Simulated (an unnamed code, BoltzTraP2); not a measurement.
# Carriers in LuAs (invented, zincblende type), part 2 of 2

Wanted: the gap, valleys, effective masses and constant-relaxation-time transport of LuAs (invented, zincblende type).

unnamed code; DFT LDA, scalar-relativistic, plane waves, PAW.

So far, gap on the ground-state mesh (eV): step 2 (a first look on a coarse mesh) 1.04; step 3 (rough relaxation) 1.47; step 5 (tight relaxation) 1.47; step 7 (curvature at the band edges) 1.47. Also hole density-of-states mass at 300 K (m_e): step 8 (transport from the interpolated bands) 6.3.

**9. BoltzTraP2 (continued)**

Resolved: 1.6 or more steps of the interpolation mesh to the thermal or Fermi wavevector, and some 400 points in the thermal shell; interpolated between the rows of .condtens and .halltens to the stated doping; x, y and z agree. Transport, by row, the first 40 of 48 rows:

```csv
T (K),"doping (cm^-3, + holes)",mu - E_VBM (eV),S x (uV/K),sigma/tau x (1/(Ω m s)),kappa_e/tau x (W/(m K s)),"R_H xyz, B along z (cm³/C)",resolved by the mesh
200,-1.00e21,1.581,-62.6,2.30e19,1.08e14,-0.00505,no
200,-3.00e20,1.512,-129.7,6.48e18,2.67e13,-0.0184,no
200,-1.00e20,1.477,-212.5,2.03e18,7.96e12,-0.0577,yes
200,-3.00e19,1.451,-311.6,5.97e17,2.28e12,-0.194,yes
200,-1.00e19,1.431,-404.9,1.98e17,7.48e11,-0.581,yes
200,-1.00e18,1.391,-602.6,1.98e16,7.41e10,-5.81,yes
200,1.00e18,0.0913,668.7,1.48e16,5.59e10,10.5,yes
200,1.00e19,0.0514,470.9,1.48e17,5.61e11,1.05,yes
200,3.00e19,0.0319,377.3,4.43e17,1.69e12,0.351,yes
200,1.00e20,0.009,277.4,1.46e18,5.66e12,0.105,yes
200,3.00e20,-0.0153,193.1,4.26e18,1.70e13,0.0354,yes
200,1.00e21,-0.052,115.5,1.33e19,5.46e13,0.0111,yes
400,-1.00e21,1.573,-118.4,2.35e19,2.06e14,-0.00484,yes
400,-3.00e20,1.494,-202.6,6.73e18,5.44e13,-0.0173,yes
400,-1.00e20,1.445,-292.4,2.19e18,1.71e13,-0.0532,yes
400,-3.00e19,1.399,-394.5,6.51e17,5.02e12,-0.179,yes
400,-1.00e19,1.36,-488.7,2.16e17,1.66e12,-0.538,yes
400,-1.00e18,1.28,-686.8,2.16e16,1.65e11,-5.39,yes
400,1.00e18,0.2241,772.1,1.24e16,8.54e10,11.5,yes
400,1.00e19,0.1446,574,1.24e17,8.58e11,1.15,yes
400,3.00e19,0.1064,479.7,3.70e17,2.57e12,0.384,yes
400,1.00e20,0.0638,377.2,1.23e18,8.55e12,0.116,yes
400,3.00e20,0.023,285.9,3.62e18,2.54e13,0.0389,yes
400,1.00e21,-0.0281,192.7,1.14e19,8.19e13,0.012,yes
600,-1.00e21,1.56,-158.1,2.38e19,2.84e14,-0.00462,yes
600,-3.00e20,1.466,-251,6.93e18,8.05e13,-0.0163,yes
600,-1.00e20,1.399,-342.6,2.28e18,2.61e13,-0.0498,yes
600,-3.00e19,1.334,-445.3,6.82e17,7.75e12,-0.167,yes
600,-1.00e19,1.276,-539.7,2.27e17,2.57e12,-0.502,yes
600,-1.00e18,1.157,-737.9,2.27e16,2.56e11,-5.03,yes
600,1.00e18,0.3737,826.9,1.07e16,9.67e10,12.5,yes
600,1.00e19,0.2545,628.7,1.06e17,9.75e11,1.25,yes
600,3.00e19,0.1975,534.2,3.19e17,2.92e12,0.418,yes
600,1.00e20,0.1345,431,1.06e18,9.73e12,0.126,yes
600,3.00e20,0.0756,337.9,3.14e18,2.90e13,0.0421,yes
600,1.00e21,0.0061,238.9,1.01e19,9.44e13,0.0128,yes
800,-1.00e21,1.54,-185.7,2.40e19,3.51e14,-0.00441,yes
800,-3.00e20,1.43,-283.4,7.07e18,1.02e14,-0.0154,yes
800,-1.00e20,1.346,-376.3,2.34e18,3.35e13,-0.047,yes
800,-3.00e19,1.26,-479.5,7.00e17,9.98e12,-0.157,yes
```

Where its mesh resolves the carriers it lies within 1 µV/K of the own sums, in the mean over directions.

**10. A request that does not fit**

In this try the input is made faulty on purpose, to show what that does.

An input tried on the way.

This step: DFT LDA, scalar-relativistic, plane waves, PAW (unnamed code).

The input, input.yaml:

```yaml
crystal:
  lattice:
    - [0.0, 3.0971923875, 3.0971923875]
    - [3.0971923875, 0.0, 3.0971923875]
    - [3.0971923875, 3.0971923875, 0.0]
  atoms:
    - { symbol: Lu, position: [0.0, 0.0, 0.0] }
    - { symbol: As, position: [0.75, 0.75, 0.75] }
kpoints:
  mp_grid: { grid: [8, 8, 8] }
hamiltonian:
  xc: lda
scf:
  occupations: { method: fixed }
output:
  forces: true
  stress: true
  eigenvalues: true
phonons:
  method: dfpt
  qmesh: [2, 2, 2]
  carrier_mobility: {}
```

Command:

```sh
> dft run input.yaml --threads 2 --pin off --max-ram 5120MiB --backend cpu --events-out ev --progress --plain --runs-dir out
```

Wall time 0.01 s (2 threads of Arm Neoverse V2, shared host); peak memory 0.31 GiB.

The program refused the input before any cycle.

The program's message: “Error: invalid value for `phonons.carrier_mobility`: set with method: dfpt — the carriers' mobility is built on the displaced supercells of the finite-displacement method alone, not yet on the respons …”

The fault put into the input: carrier mobility asked with linear response; it is built on displaced supercells, so the method must be fd.

**11. A request that does not fit, k-mesh 8×8×8**

input.yaml, the sections that differ from step 10:

```yaml
scf:
  occupations: { method: fermi_dirac, width: 0.05, conduction_electrons: -0.2 }
# crystal, kpoints, hamiltonian, output: as in step 10
# phonons: removed
```

Elapsed: 0.01 s, on 2 threads; peak memory 0.31 GiB.

The input was rejected at the start.

The program's message: “Error: invalid value for `scf.occupations.conduction_electrons`: must be finite and ≥ 0.01; got -0.2”

The fault put into the input: a negative number of excited electrons.

**12. Summary of results**

```
gap                                                      : 1.466 eV, direct
valence-band maximum                                     : X
conduction-band minimum                                  : X
electron masses (mₑ)                                     : 1.65, 1.84, 1.84
electron valleys                                         : 3
hole valleys                                             : 3
hole masses along [100], from the top branch down (mₑ)   : 1.4, 1.4
hole masses along [111], from the top branch down (mₑ)   : 2.34, 0.443
Seebeck coefficient at 300 K, n-type 1e19 cm⁻³ (x, y, z) : -453, -453, -453 µV/K
Seebeck coefficient at 300 K, p-type 1e19 cm⁻³ (x, y, z) : 532, 532, 532 µV/K
```

What this shows: LuAs (invented, zincblende type) has a direct gap of 1.47 eV at this level, from X to X, with conductivity masses of 1.8 mₑ (from the curvature) for electrons and 2.1 mₑ (thermal average) for holes. The conduction valley is nearly isotropic. The valence top is 2-fold degenerate, so holes have several branches whose masses depend on direction. At 1e20 cm⁻³ and 300 K the power factor over τ is about equal for electrons and holes. At low doping and high temperature, carriers excited across this gap cut the Seebeck coefficient and raise the Lorenz number. BoltzTraP2 and the finer own interpolation differ by 0 µV/K in the median over 12 shared points, 1 at most. Between 1e17 and 1e18 cm⁻³ the Seebeck coefficient of holes falls by 198 µV/K, the (k/e) ln 10 = 198 µV/K a decade of a non-degenerate gas. Semilocal functionals usually give gaps that are too small, and light masses that are too light along with them. Spin–orbit coupling is left out, which can shift and split bands of the heavier elements. The structure was built on a prototype and is not known to exist; its stability against other structures was not tested.

[Launcher and loader lines and one remark on files are left out of these logs.]

[Logs are printed without paths, hosts, clocks, repeated set-up lines and the standing remarks that a program may print on its own settings, such as how far it seeks lower states.]

[Hosts, paths, dates, database ids (printed as entryN), source tags and the programs' standing remarks are cut or masked in the printed files.]
